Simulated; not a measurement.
# Rh(111) / 3 layers Os(0001) / Rh(111): conductance against the thread count

Wanted: the least effort in the thread count that serves for the transmission of Rh(111) / 3 layers Os(0001) / Rh(111).

Method: plane-wave DFT, PBE, PAW files; ballistic transport by layer matching (Landauer), zero bias.

Most raw output is cut from this account.

## Step 1: The starting structure

The cell holds 11 atoms: 8 Rh and 3 Os. Its edges and angles: a = 2.689 Å, b = 2.689 Å, c = 24.264 Å, α = 90.0°, β = 90.0°, γ = 120.0°. It derives from Rh and Os. Regions: lead, 8 atoms (8 Rh); films, 3 atoms (3 Os). The structure is stacked along c, and the current runs across the ab planes.

Coordinates:

```cif
data_structure
_symmetry_space_group_name_H-M 'P 1'
_symmetry_Int_Tables_number 1
_cell_length_a 2.6892
_cell_length_b 2.6892
_cell_length_c 24.2635
_cell_angle_alpha 90.000
_cell_angle_beta 90.000
_cell_angle_gamma 120.000
_cell_volume 151.96
loop_
_atom_site_label
_atom_site_type_symbol
_atom_site_fract_x
_atom_site_fract_y
_atom_site_fract_z
_atom_site_occupancy
Rh1 Rh 0.00000 0.00000 0.04525 1
Rh2 Rh 0.33333 0.66667 0.13574 1
Rh3 Rh 0.66667 0.33333 0.22624 1
Rh4 Rh 0.00000 0.00000 0.31673 1
Os5 Os 0.33333 0.66667 0.40799 1
Os6 Os 0.66667 0.33333 0.50000 1
Os7 Os 0.33333 0.66667 0.59201 1
Rh8 Rh 0.66667 0.33333 0.68327 1
Rh9 Rh 0.00000 0.00000 0.77376 1
Rh10 Rh 0.33333 0.66667 0.86426 1
Rh11 Rh 0.66667 0.33333 0.95475 1
```

## Step 2: Rung 1

This rung of a ladder sets the thread count to 1. Energies from -0.27 to 0.27 eV in steps of 0.036 eV cover the slope of the Fermi function at 300 K, so the program can form a conductance.

input.yaml

```yaml
crystal:
  lattice:
    - [2.6891977995, 0.0, 0.0]
    - [-1.3445988998, 2.3289136102, 0.0]
    - [0.0, 0.0, 24.2635042524]
  atoms:
    - { symbol: Rh, position: [0.0, 0.0, 0.0452473968] }
    - { symbol: Rh, position: [0.3333333333, 0.6666666667, 0.1357421904] }
    - { symbol: Rh, position: [0.6666666667, 0.3333333333, 0.2262369839] }
    - { symbol: Rh, position: [0.0, 0.0, 0.3167317775] }
    - { symbol: Os, position: [0.3333333333, 0.6666666667, 0.4079861162] }
    - { symbol: Os, position: [0.6666666667, 0.3333333333, 0.5] }
    - { symbol: Os, position: [0.3333333333, 0.6666666667, 0.5920138838] }
    - { symbol: Rh, position: [0.6666666667, 0.3333333333, 0.6832682225] }
    - { symbol: Rh, position: [0.0, 0.0, 0.7737630161] }
    - { symbol: Rh, position: [0.3333333333, 0.6666666667, 0.8642578096] }
    - { symbol: Rh, position: [0.6666666667, 0.3333333333, 0.9547526032] }
kpoints:
  mp_grid: { grid: [13, 13, 1] }
hamiltonian:
  xc: pbe
scf:
  occupations: { method: fermi_dirac, width: 0.1 }
output:
  transmission:
    leads: [[0, 1]]
    kmesh: [20, 20]
    e_range: [-0.27, 0.27]
    de: 0.036
```

Command:

```
> dft run input.yaml --threads 1 --pin off --max-ram 12288MiB --backend cpu --events-out ev --progress --plain --runs-dir out
```

It took 98 s on 1 thread of Intel Xeon Platinum 8259CL at 2.50GHz (Skylake/Cascade Lake), shared host; peak memory 0.61 GiB.

Numbers from this step:

```
free energy                                                                : -85376.6718 eV
energy at zero smearing                                                    : -85376.4627 eV
Fermi energy                                                               : 23.40 eV
cell area                                                                  : 6.263 Å²
step of the lead's potential                                               : 6 meV
ballistic conductance of the lead                                          : 2.17e15 S/m²
estimated errors of the lead's conductance                                 : 0, 5.5, 0.1 % (band edges, k-mesh, distance from neutral)
lead conductance per cell                                                  : 1.752 G₀
conductance of the junction                                                : 1.10e15 S/m²
junction conductance per cell                                              : 0.8925 G₀
estimated errors of the junction's conductance                             : 0.4, 0, 7.9, 1.9, 0 % (energy step, band edges, k-mesh, leads' steps, distance from neutral)
area resistance that the stack adds (contact term taken off, spin by spin) : 0.4441 fΩ m²
```

Per spin. The transmission, zone mean by energy, zero at the Fermi level:

```csv
energy (eV),"transmission, zone mean"
-0.270,0.924
-0.234,0.931
-0.198,0.904
-0.162,0.911
-0.126,0.894
-0.090,0.889
-0.054,0.873
-0.018,0.893
0.018,0.905
0.054,0.890
0.090,0.892
0.126,0.887
0.162,0.876
0.198,0.877
0.234,0.870
0.270,0.863
```

Per spin. Open channels, zone mean, lead against energy, zero at the Fermi level:

```csv
energy (eV),"open channels, zone mean, lead"
-0.270,1.8
-0.234,1.83
-0.198,1.81
-0.162,1.77
-0.126,1.68
-0.090,1.70
-0.054,1.68
-0.018,1.71
0.018,1.8
0.054,1.77
0.090,1.89
0.126,1.91
0.162,1.92
0.198,1.89
0.234,1.95
0.270,2.01
```

Transmission over k1 and k2. At -0.0180 eV from the Fermi level (the log's summary may quote the solved energy on the other side of it).

Ten even steps from '_' (0.00) to '@' (2.25):
```
++@@++==________==++@@++==____....____==
==++====--..__..--====++==____..==..____
__====::==********==::====____..::::..__
____--======--::--======--____..==::==..
____..**==%%**====**%%==**..____........
______**--**%%##**##%%**--**____________
____..**::==####****####==::**..________
====--**--==**************==--**--======
++++======**##************##**======++++
@@@@==::==%%%%##****##****##%%%%==::==@@
++++++======**##************##**======++
========--**--==**************==--**--==
__________..**::==####****####==::**..__
______________**--**%%##**##%%**--**____
__........____..**==%%**====**%%==**..__
__..==::==..____--======--::--======--__
____..::::..____====::==********==::====
==____..==..____==++====--..__..--====++
++==____....____==++@@++==________==++@@
@@++==__________==++@@++==__________==++
```
Columns: k1 (b1) from -0.5 to 0.45; rows upwards: k2 (b2) from -0.5 to 0.45.

The lead's potential steps by 6 meV from period to period, small in itself. The program estimates the junction's conductance to 7.9 % from the k-mesh, 0 % from the leads' distance from neutral and 1.9 % from their steps.

By hand: 1/G − 1/G_lead = 1/1.104 − 1/2.167 = 0.444 fΩ m² with G in 10¹⁵ S/m².

## Step 3: Rung 2

This rung of a ladder sets the thread count to 2.

input.yaml is that of step 2.

Command:

```
> dft run input.yaml --threads 2 --pin off --max-ram 12288MiB --backend cpu --events-out ev --progress --plain --runs-dir out
```

Run time: 79 s. Hardware: 2 threads; peak memory 0.67 GiB; 1.8 min of CPU time.

Per spin. The transmission, zone mean by energy, zero at the Fermi level:

```csv
energy (eV),"transmission, zone mean"
-0.270,0.924
-0.234,0.931
-0.198,0.904
-0.162,0.911
-0.126,0.894
-0.090,0.889
-0.054,0.873
-0.018,0.893
0.018,0.905
0.054,0.890
0.090,0.892
0.126,0.887
0.162,0.876
0.198,0.877
0.234,0.870
0.270,0.863
```

The conductance of the junction is 1.1e15 S/m², 0 % under the 1.1e15 S/m² of the last finished run, within the error estimates, leads' steps apart, of 7.9 and 7.9 %.

## Step 4: Rung 3

This rung of a ladder sets the thread count to 4.

input.yaml is that of step 3.

Command:

```
> dft run input.yaml --threads 4 --pin off --max-ram 12288MiB --backend cpu --events-out ev --progress --plain --runs-dir out
```

Elapsed: 36 s, on 4 threads; peak memory 0.81 GiB.

Per spin. The transmission, zone mean by energy, zero at the Fermi level:

```csv
energy (eV),"transmission, zone mean"
-0.270,0.924
-0.234,0.931
-0.198,0.904
-0.162,0.911
-0.126,0.894
-0.090,0.889
-0.054,0.873
-0.018,0.893
0.018,0.905
0.054,0.890
0.090,0.892
0.126,0.887
0.162,0.876
0.198,0.877
0.234,0.870
0.270,0.863
```

The conductance of the junction is 1.1e15 S/m², 0 % under the 1.1e15 S/m² of the last finished run, within the error estimates, leads' steps apart, of 7.9 and 7.9 %.

## Step 5: Rung 4

This rung of a ladder sets the thread count to 8.

input.yaml is that of step 4.

Command:

```
> dft run input.yaml --threads 8 --pin off --max-ram 12288MiB --backend cpu --events-out ev --progress --plain --runs-dir out
```

The job ended after 19 s (8 threads; peak memory 1.1 GiB).

The conductance of the junction is 1.1e15 S/m², 0 % under the 1.1e15 S/m² of the last finished run, within the error estimates, leads' steps apart, of 7.9 and 7.9 %.

## Step 6: Cost and result by level

Times are wall times on the hardware named with each run. The runs compared:

```csv
no.,rung,conductance of the junction (S/m²),"area resistance that the stack adds (contact term taken off, spin by spin) (fΩ m²)",time,memory (GiB)
1,1,1.10e15,0.4441,98 s,0.61
2,2,1.10e15,0.4441,79 s,0.67
3,4,1.10e15,0.4441,36 s,0.81
4,8,1.10e15,0.4441,19 s,1.1
```

The runs together. Table of transmission, zone mean, 1 = 2 = 4 = 8 by energy, zero at the Fermi level:

```csv
energy (eV),"transmission, zone mean, 1 = 2 = 4 = 8"
-0.270,0.924
-0.234,0.931
-0.198,0.904
-0.162,0.911
-0.126,0.894
-0.090,0.889
-0.054,0.873
-0.018,0.893
0.018,0.905
0.054,0.890
0.090,0.892
0.126,0.887
0.162,0.876
0.198,0.877
0.234,0.870
0.270,0.863
```

## Step 7: Results

```
conductance, thread count 1 : 1.104×10¹⁵ S/m²
conductance, thread count 2 : 1.104×10¹⁵ S/m²
conductance, thread count 4 : 1.104×10¹⁵ S/m²
conductance, thread count 8 : 1.104×10¹⁵ S/m²
```

**Reading.** Over the ladder the conductance spans 0 %. From 1 to 8 threads the wall time goes from 98 s to 19 s, a factor of 5.1; the host was shared, so this is rough. The conductance moves by 0 % at most.

[Logs are printed without paths, hosts, clocks, repeated set-up lines and the standing remarks that a program may print on its own settings, such as how far it seeks lower states.]

[Hosts, paths, dates, database ids (printed as entryN), source tags and the programs' standing remarks are cut or masked in the printed files.]
